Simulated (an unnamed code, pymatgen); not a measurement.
**From a powder pattern to the unit cell**

Radiation: Co Kα (mean) X-rays, λ = 1.79026 Å. One phase. Its formula is Sr4Se3O. Its calculated density is 4.40 g/cm³.

Simulated with pymatgen: kinematic powder X-ray diffraction, neutral independent atoms without anomalous dispersion, Lorentz-polarisation factor of an unpolarised beam without monochromator; no thermal factor. Listed are lines of intensity 0.1 or more between 10° and 110°.

2θ in degrees (relative intensity): 16.858 (5.6), 23.928 (5.0), 29.415 (4.7), 34.095 (100), 38.266 (3.1), 42.083 (2.4), 48.987 (72), 52.175 (1.7), 55.230 (1.1), 58.176 (2.4), 61.031 (25), 63.809 (0.8), 66.522 (1.4), 71.793 (12), 74.367 (1.0), 76.908 (0.7), 79.424 (1.1), 81.919 (34), 84.399 (0.8), 86.869 (0.4), 91.795 (27), 94.260 (0.4), 96.734 (1.0), 99.220 (1.0), 104.251 (0.9), 106.807 (0.6)

Q: What are the crystal system, the lattice parameters and the possible space groups?

Take 1/d² = (2 sin θ/λ)² for each line. The values are whole multiples N of one number, 0.026815 Å⁻², so the metric is cubic with N = h² + k² + l².

| 2θ (°) | 1/d² (Å⁻²) | N | hkl | a = d√N (Å) |
| --- | --- | --- | --- | --- |
| 16.858 | 0.02682 | 1 | 100 | 6.1066 |
| 23.928 | 0.05363 | 2 | 110 | 6.1067 |
| 29.415 | 0.08045 | 3 | 111 | 6.1068 |
| 34.095 | 0.10726 | 4 | 200 | 6.1067 |
| 38.266 | 0.13407 | 5 | 210 | 6.1068 |
| 42.083 | 0.16089 | 6 | 211 | 6.1068 |
| 48.987 | 0.21452 | 8 | 220 | 6.1068 |
| 52.175 | 0.24134 | 9 | 221, 300 | 6.1067 |
| 55.230 | 0.26815 | 10 | 310 | 6.1067 |
| 58.176 | 0.29497 | 11 | 311 | 6.1067 |
| 61.031 | 0.32178 | 12 | 222 | 6.1067 |
| 63.809 | 0.34860 | 13 | 320 | 6.1067 |
| 66.522 | 0.37541 | 14 | 321 | 6.1067 |
| 71.793 | 0.42904 | 16 | 400 | 6.1067 |

(The table shows the first 14 lines; the rest index alike.) Cell: a = 6.1068 Å; volume 227.7 Å³.

In the true structure no condition holds for general hkl: the lattice is primitive. The space group sets no further condition on zones or rows. Absences alone leave P23, Pm-3, P432, P-43m and Pm-3m; intensities must choose among them.

Z = ρV/(1.6605 M) = 4.40 × 227.7/(1.6605 × 603.36) = 1.00, so Z = 1.

The pattern was computed from this structure, Sr₄Se₃O, Pm-3m (no. 221):

```csv
site,atom,x,y,z
3d,Sr,0,1/2,0
1b,Sr,1/2,1/2,1/2
3c,Se,0,1/2,1/2
1a,O,0,0,0
```

The structure is made up (other elements in a known structure type) and was relaxed with DFT (PBE) in that symmetry; it need not be stable.

What the underlying runs cost (Sr4Se3O), all on 4 threads of Arm Neoverse V2, shared host:

| program | run | level | atoms | k-mesh | cutoff | wall time |
| --- | --- | --- | --- | --- | --- | --- |
| pymatgen | X-ray powder pattern | – | – | – | – | 1.2 s |
| unnamed code | cell relaxation | PBE | 8 | 5×5×5 | 420 eV | 8.2 s |

[Logs are printed without paths, hosts, clocks, repeated set-up lines and the standing remarks that a program may print on its own settings, such as how far it seeks lower states.]

[A formula made up here can match a known compound.]
